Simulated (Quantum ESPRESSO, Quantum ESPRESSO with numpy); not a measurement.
# Carriers in NaMgBr3 (invented, perovskite type), part 5 of 6

How do electrons and holes move in NaMgBr3 (invented, perovskite type)? Find the band edges, their curvature and the transport coefficients against doping.

Quantum ESPRESSO 7.5; DFT PBE, scalar-relativistic, plane waves, GBRV ultrasoft pseudopotentials.

So far, gap on the ground-state mesh (eV): step 2 (a first look on a coarse mesh) 2.64; step 3 (relaxing cell and atoms, occupations fixed, SCF threshold …) 2.74. The relaxed cell has a = 5.311 Å (conventional setting).

**7. Curvature at the band edges**

The curvature is taken from levels at small steps around each extremum, in 13 directions and at two step lengths.

The input, bands.in:

```
&control
  verbosity = 'high'
   calculation = 'bands'
   prefix = 'x'
   outdir = './tmp'
   pseudo_dir = './pseudo'
/
&system
  nbnd = 31
   ibrav = 0
   nat = 5
   ntyp = 3
   ecutwfc = 45.0
   ecutrho = 270.0
   occupations = 'fixed'
/
&electrons
  diago_full_acc = .true.
  diago_thr_init = 1.0d-9
   conv_thr = 1.0d-12
   mixing_beta = 0.7
   electron_maxstep = 100
/
ATOMIC_SPECIES
 Na     22.9898  Na.upf
 Mg     24.3050  Mg.upf
 Br     79.9040  Br.upf
CELL_PARAMETERS angstrom
     5.311130899    0.000000000    0.000000000
     0.000000000    5.311130899    0.000000000
     0.000000000    0.000000000    5.311130899
ATOMIC_POSITIONS crystal
 Na     0.000000000   0.000000000   0.000000000
 Mg     0.500000000   0.500000000   0.500000000
 Br     0.500000000   0.500000000   0.000000000
 Br     0.500000000   0.000000000   0.500000000
 Br     0.000000000   0.500000000   0.500000000
K_POINTS crystal
 159
   0.000000000  0.000000000  0.000000000 1
   0.006762342  0.000000000  0.000000000 1
   0.000000000  0.006762342  0.000000000 1
   0.000000000  0.000000000  0.006762342 1
   0.004781698  0.004781698  0.000000000 1
   0.004781698 -0.004781698  0.000000000 1
   0.004781698  0.000000000  0.004781698 1
   0.004781698  0.000000000 -0.004781698 1
      [... 151 more points cut here ...]
```

The run is started by

```bash
OMP_NUM_THREADS=1 mpirun -n 4 pw.x -nk 4 -in bands.in > bands.out
```

The program printed:

```text
[banner, memory and clock lines left out]
Program PWSCF v.7.5

     Atomic positions and unit cell read from directory:
     ./tmp/x.save/

     Message from routine setup:
     using ibrav=0 with symmetry is DISCOURAGED, use correct ibrav instead

     G-vector sticks info

     bravais-lattice index     =            0
     lattice parameter (alat)  =      10.0366  a.u.
     unit-cell volume          =    1011.0150 (a.u.)^3
     number of atoms/cell      =            5
     number of atomic types    =            3
     number of electrons       =        40.00
     number of Kohn-Sham states=           31
     kinetic-energy cutoff     =      45.0000  Ry
     charge density cutoff     =     270.0000  Ry
     Exchange-correlation=  SLA  PW   PBX  PBC
                           (   1   4   3   4   0   0   0)

     celldm(1)=  10.036583  celldm(2)=   0.000000  celldm(3)=   0.000000
     celldm(4)=   0.000000  celldm(5)=   0.000000  celldm(6)=   0.000000

     crystal axes: (cart. coord. in units of alat)
               a(1) = (   1.000000   0.000000   0.000000 )
               a(2) = (   0.000000   1.000000   0.000000 )
               a(3) = (   0.000000   0.000000   1.000000 )

     reciprocal axes: (cart. coord. in units 2 pi/alat)
               b(1) = (  1.000000  0.000000  0.000000 )
               b(2) = (  0.000000  1.000000  0.000000 )
               b(3) = (  0.000000  0.000000  1.000000 )

     PseudoPot. # 1 for Na read from file:
     ./pseudo/Na.upf
     Pseudo is Ultrasoft, Zval =  9.0
     Using radial grid of  819 points,  5 beta functions with:
                l(1) =   0
                l(2) =   0
                l(3) =   1
                l(4) =   1
                l(5) =   2
     Q(r) pseudized with  8 coefficients,  rinner =    1.250   1.250   1.250
                                                       1.250   1.250

     PseudoPot. # 2 for Mg read from file:
     ./pseudo/Mg.upf
     Pseudo is Ultrasoft, Zval = 10.0
     Using radial grid of  821 points,  7 beta functions with:
                l(1) =   0
                l(2) =   0
                l(3) =   0
                l(4) =   1
                l(5) =   1
                l(6) =   2
                l(7) =   2
     Q(r) pseudized with  8 coefficients,  rinner =    1.200   1.200   1.200
                                                       1.200   1.200

     PseudoPot. # 3 for Br read from file:
     ./pseudo/Br.upf
     Pseudo is Ultrasoft + core correction, Zval =  7.0
     Using radial grid of  879 points,  6 beta functions with:
                l(1) =   0
                l(2) =   0
                l(3) =   1
                l(4) =   1
                l(5) =   2
                l(6) =   2
     Q(r) pseudized with  8 coefficients,  rinner =    1.100   1.100   1.100
                                                       1.100   1.100

     atomic species   valence    mass     pseudopotential
     Na                9.00    22.98980     Na( 1.00)
     Mg               10.00    24.30500     Mg( 1.00)
     Br                7.00    79.90400     Br( 1.00)

     48 Sym. Ops., with inversion, found

   Cartesian axes

     site n.     atom                  positions (alat units)
         1        Na     tau(   1) = (   0.0000000   0.0000000   0.0000000  )
         2        Mg     tau(   2) = (   0.5000000   0.5000000   0.5000000  )
         3        Br     tau(   3) = (   0.5000000   0.5000000   0.0000000  )
         4        Br     tau(   4) = (   0.5000000   0.0000000   0.5000000  )
         5        Br     tau(   5) = (   0.0000000   0.5000000   0.5000000  )

   Crystallographic axes

     site n.     atom                  positions (cryst. coord.)
         1        Na     tau(   1) = (  0.0000000  0.0000000  0.0000000  )
         2        Mg     tau(   2) = (  0.5000000  0.5000000  0.5000000  )
         3        Br     tau(   3) = (  0.5000000  0.5000000  0.0000000  )
         4        Br     tau(   4) = (  0.5000000  0.0000000  0.5000000  )
         5        Br     tau(   5) = (  0.0000000  0.5000000  0.5000000  )

     number of k points=   159
                       cart. coord. in units 2pi/alat
        k(    1) = (   0.0000000   0.0000000   0.0000000), wk =   0.0125786
        k(    2) = (   0.0067623   0.0000000   0.0000000), wk =   0.0125786
        k(    3) = (   0.0000000   0.0067623   0.0000000), wk =   0.0125786
        k(    4) = (   0.0000000   0.0000000   0.0067623), wk =   0.0125786
        k(    5) = (   0.0047817   0.0047817   0.0000000), wk =   0.0125786
        k(    6) = (   0.0047817  -0.0047817   0.0000000), wk =   0.0125786
        [...]

                       cryst. coord.
        k(    1) = (   0.0000000   0.0000000   0.0000000), wk =   0.0125786
        k(    2) = (   0.0067623   0.0000000   0.0000000), wk =   0.0125786
        k(    3) = (   0.0000000   0.0067623   0.0000000), wk =   0.0125786
        k(    4) = (   0.0000000   0.0000000   0.0067623), wk =   0.0125786
        k(    5) = (   0.0047817   0.0047817   0.0000000), wk =   0.0125786
        k(    6) = (   0.0047817  -0.0047817   0.0000000), wk =   0.0125786
        [...]

     Dense  grid:    75445 G-vectors     FFT dimensions: (  54,  54,  54)

     Smooth grid:    41347 G-vectors     FFT dimensions: (  45,  45,  45)

     Dynamical RAM for                 wfc:       2.44 MB

     Dynamical RAM for     wfc (w. buffer):       2.44 MB

     Dynamical RAM for           str. fact:       3.45 MB

     Dynamical RAM for           local pot:       0.00 MB

     Dynamical RAM for          nlocal pot:       6.76 MB

     Dynamical RAM for                qrad:       5.28 MB

     Dynamical RAM for          rho,v,vnew:       7.06 MB

     Dynamical RAM for           G-vectors:       4.63 MB

     Dynamical RAM for          h,s,v(r/c):       0.18 MB

     Dynamical RAM for          <psi|beta>:       0.04 MB

     Dynamical RAM for                 psi:       4.88 MB

     Dynamical RAM for                hpsi:       4.88 MB

     Dynamical RAM for                spsi:       4.88 MB

     Dynamical RAM for      wfcinit/wfcrot:       4.90 MB

     Dynamical RAM for           addusdens:      60.72 MB

     The potential is recalculated from file :
     ./tmp/x.save/charge-density

     Starting wfcs are   22 randomized atomic wfcs +    9 random wfcs

     Band Structure Calculation
     Davidson diagonalization with overlap

     Computing kpt #:     1  of    40 on this pool

     Computing kpt #:     2  of    40 on this pool

     Computing kpt #:     3  of    40 on this pool

     Computing kpt #:     4  of    40 on this pool

     Computing kpt #:     5  of    40 on this pool

     Computing kpt #:     6  of    40 on this pool
     c_bands:  1 eigenvalues not converged

     Computing kpt #:     7  of    40 on this pool

     Computing kpt #:     8  of    40 on this pool
     c_bands:  1 eigenvalues not converged

     Computing kpt #:     9  of    40 on this pool
     c_bands:  1 eigenvalues not converged

     Computing kpt #:    10  of    40 on this pool
     c_bands:  1 eigenvalues not converged

     Computing kpt #:    11  of    40 on this pool

     Computing kpt #:    12  of    40 on this pool

     Computing kpt #:    13  of    40 on this pool

     Computing kpt #:    14  of    40 on this pool

     Computing kpt #:    15  of    40 on this pool

     Computing kpt #:    16  of    40 on this pool

[...]
c_bands:  1 eigenvalues not converged

[...]
c_bands:  1 eigenvalues not converged

[...]
c_bands:  1 eigenvalues not converged

[...]
Computing kpt #:    33  of    40 on this pool

     Computing kpt #:    34  of    40 on this pool

     Computing kpt #:    35  of    40 on this pool

     Computing kpt #:    36  of    40 on this pool

     Computing kpt #:    37  of    40 on this pool

     Computing kpt #:    38  of    40 on this pool

     Computing kpt #:    39  of    40 on this pool

     Computing kpt #:    40  of    40 on this pool

     ethr =  1.00E-09,  avg # of iterations = 67.9

     End of band structure calculation

          k = 0.0000 0.0000 0.0000 (  5137 PWs)   bands (ev):

   -73.1657 -49.7445 -39.9291 -39.9291 -39.9291 -21.6438 -21.6438 -21.6438
   -11.9337 -11.1797 -11.1797  -1.2288  -1.2288  -1.2288   1.0765   1.0765
     1.0765   1.3437   1.3437   1.3437   4.6162   5.0798   8.9198   8.9198
     8.9198   8.9254   8.9254  11.3746  11.3746  11.3746  13.5030

          k = 0.0068 0.0000 0.0000 (  5137 PWs)   bands (ev):

   -73.1657 -49.7445 -39.9291 -39.9291 -39.9291 -21.6438 -21.6438 -21.6438
   -11.9336 -11.1798 -11.1797  -1.2287  -1.2287  -1.2287   1.0763   1.0763
     1.0764   1.3430   1.3436   1.3436   4.6172   5.0803   8.9199   8.9202
     8.9202   8.9253   8.9260  11.3741  11.3742  11.3742  13.5017

          k = 0.0000 0.0068 0.0000 (  5137 PWs)   bands (ev):

   -73.1657 -49.7445 -39.9291 -39.9291 -39.9291 -21.6438 -21.6438 -21.6438
   -11.9336 -11.1798 -11.1797  -1.2287  -1.2287  -1.2287   1.0763   1.0763
     1.0764   1.3430   1.3436   1.3436   4.6172   5.0803   8.9199   8.9202
     8.9202   8.9253   8.9260  11.3741  11.3742  11.3742  13.5017

          k = 0.0000 0.0000 0.0068 (  5137 PWs)   bands (ev):

   -73.1657 -49.7445 -39.9291 -39.9291 -39.9291 -21.6438 -21.6438 -21.6438
   -11.9336 -11.1798 -11.1797  -1.2287  -1.2287  -1.2287   1.0763   1.0763
     1.0764   1.3430   1.3436   1.3436   4.6172   5.0803   8.9199   8.9202
     8.9202   8.9253   8.9260  11.3741  11.3742  11.3742  13.5017

     [... levels at further points cut ...]
          k = 0.0146-0.0146-0.0146 (  5155 PWs)   bands (ev):

   -73.1657 -49.7445 -39.9291 -39.9291 -39.9291 -21.6438 -21.6438 -21.6438
   -11.9327 -11.1802 -11.1802  -1.2317  -1.2253  -1.2253   1.0734   1.0734
     1.0779   1.3323   1.3428   1.3428   4.6292   5.0870   8.9219   8.9253
     8.9253   8.9295   8.9295  11.3541  11.3763  11.3763  13.4966

     XML data file, pseudopotentials, collected wavefunctions
```

Wall time 68 s (4 MPI ranks of Intel Xeon Platinum 8488C (Sapphire Rapids), shared host); peak memory 0.13 GiB.

This step gave:

```yaml
gap: 2.744 eV
least_direct_gap_at_the_extrema: 3.272 eV
```

Principal masses from central differences at 0.008 and 0.03 1/Å; none where several bands meet, where no mass tensor could be fitted or where the gap at the point is too small for a parabola; 0.04 and 0.08 1/Å away from Γ, extrapolated to zero step, since the plane-wave count jumps with k. Band extrema:

```
      band  point   k1   k2   k3  valleys in the zone  degeneracy  E - E_VBM (eV)  direct gap there (eV)  m1 (m_e)  m2 (m_e)  m3 (m_e)  DOS mass of one valley (m_e)  conductivity mass (m_e)  non-parabolicity (1/eV)
conduction      Γ    0    0    0                    1           1           2.744                  3.272     0.264     0.264     0.264                         0.264                    0.264                        -
   valence      R  0.5  0.5  0.5                    1           3               0                  3.886         -         -         -                             -                        -                        -
   valence      Γ    0    0    0                    1           3         -0.5283                  3.272         -         -         -                             -                        -                        -
```

Cartesian directions of the cell. Directional masses, by row:

```
      band  point  branch from the edge  offset from the edge (eV)  m along 100 (m_e)  m along 010 (m_e)  m along 001 (m_e)  m along 110 (m_e)  m along 101 (m_e)  m along 011 (m_e)  m along 111 (m_e)
conduction      Γ                     1                          0              0.264              0.264              0.264              0.264              0.264              0.264              0.264
   valence      R                     1                          0               45.3               45.3               45.3               2.29               2.29               2.29               1.74
   valence      R                     2                          0              0.723              0.723              0.723               1.03               1.03               1.03              0.903
   valence      R                     3                          0              0.723              0.723              0.723              0.723              0.723              0.723              0.903
   valence      Γ                     1                          0               1.92               1.92               1.92               7.38               7.38               7.38               3.85
   valence      Γ                     2                          0               1.92               1.92               1.92               1.91               1.91               1.91               3.85
   valence      Γ                     3                          0              0.353              0.353              0.353               0.31               0.31               0.31              0.298
```

Band alignment, in eV, zero at the valence-band maximum:

```
              energy (eV)
conduction Γ         2.74
   valence R         0.00
   valence R         0.00
   valence R         0.00
   valence Γ        -0.53
   valence Γ        -0.53
   valence Γ        -0.53
```

The refined gap is 2.744 eV, within a few meV of the value on the ground-state mesh. The valence top is threefold here, which spin–orbit coupling would split.

**8. Transport from the interpolated bands**

Boltzmann transport with one relaxation time: doping only moves the chemical potential, and τ drops out of the Seebeck and Hall coefficients.

This step: DFT PBE, scalar-relativistic, plane waves, GBRV ultrasoft pseudopotentials (Quantum ESPRESSO with numpy post-processing).

Numbers from this step:

```yaml
hole_density_of_states_mass_at_300_k: 6.43 m_e, all valleys
electron_density_of_states_mass_at_300_k: 0.264 m_e, all valleys; rough where light
gap_used: 2.744 eV
```

(Part 5 of 6 ends here.)

[Launcher and loader lines and one remark on files are left out of these logs.]

[Logs are printed without paths, hosts, clocks, repeated set-up lines and the standing remarks that a program may print on its own settings, such as how far it seeks lower states.]

[Hosts, paths, dates, database ids (printed as entryN), source tags and the programs' standing remarks are cut or masked in the printed files.]
